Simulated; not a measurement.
Lattice dynamics of NaSbSe3 (model cell, started as cubic perovskite with Sb in the octahedra). The structure is cubic, space group Pm-3m (No. 221). The conventional cell has a = 5.327 Å, b = 5.327 Å, c = 5.327 Å, α = 90.00°, β = 90.00°, γ = 90.00°. Nearest to Na lie 12 Se at 3.77 Å. Nearest to Sb lie 6 Se at 2.66 Å. Nearest to Se lie 2 Sb at 2.66 Å and 4 Na at 3.77 Å. Farther neighbours and most contacts between anions are not listed. The calculation used DFT r2SCAN, scalar-relativistic, plane waves, PAW; PAW set soft_1, with cutoff 500 eV, 8×8×8 k-mesh, Methfessel-Paxton occupations, smearing width 0.2 eV, PAW set soft 1 in one of its runs. The space group after relaxation (within 0.01 Å) is Pm-3m and the volume per atom is 30.2 Å³. The electronic character is no gap on this mesh and the highest optical mode at the zone centre (no LO-TO term) is 124 cm⁻¹. The lowest optical zone-centre mode is -86.1 cm⁻¹. For “imaginary modes at Γ (the only wavevector solved)” the answer is yes. It took 4 runs, 4.5 min in all on 8 threads of Arm Neoverse V2, shared host (the runs of this entry). A zone-centre mode is imaginary (86.1i cm⁻¹), so this structure is not a minimum of the energy. The optical modes at Γ span -86 to 124 cm⁻¹ (negative means imaginary). The structure was built from a prototype and need not be the compound's stable phase. With no gap, or one that is small against the smearing, the frequencies hang on the k mesh and the smearing, most of all near Kohn anomalies. Spin-orbit coupling is left out, which can matter for the heavy elements here. The starting cell was built on a prototype and not taken from a measurement, so the phase need not exist. These are harmonic frequencies at zero temperature: anharmonic shifts, linewidths and thermal expansion are left out.

[Hosts, paths, dates, database ids (printed as entryN), source tags and the programs' standing remarks are cut or masked in the printed files.]
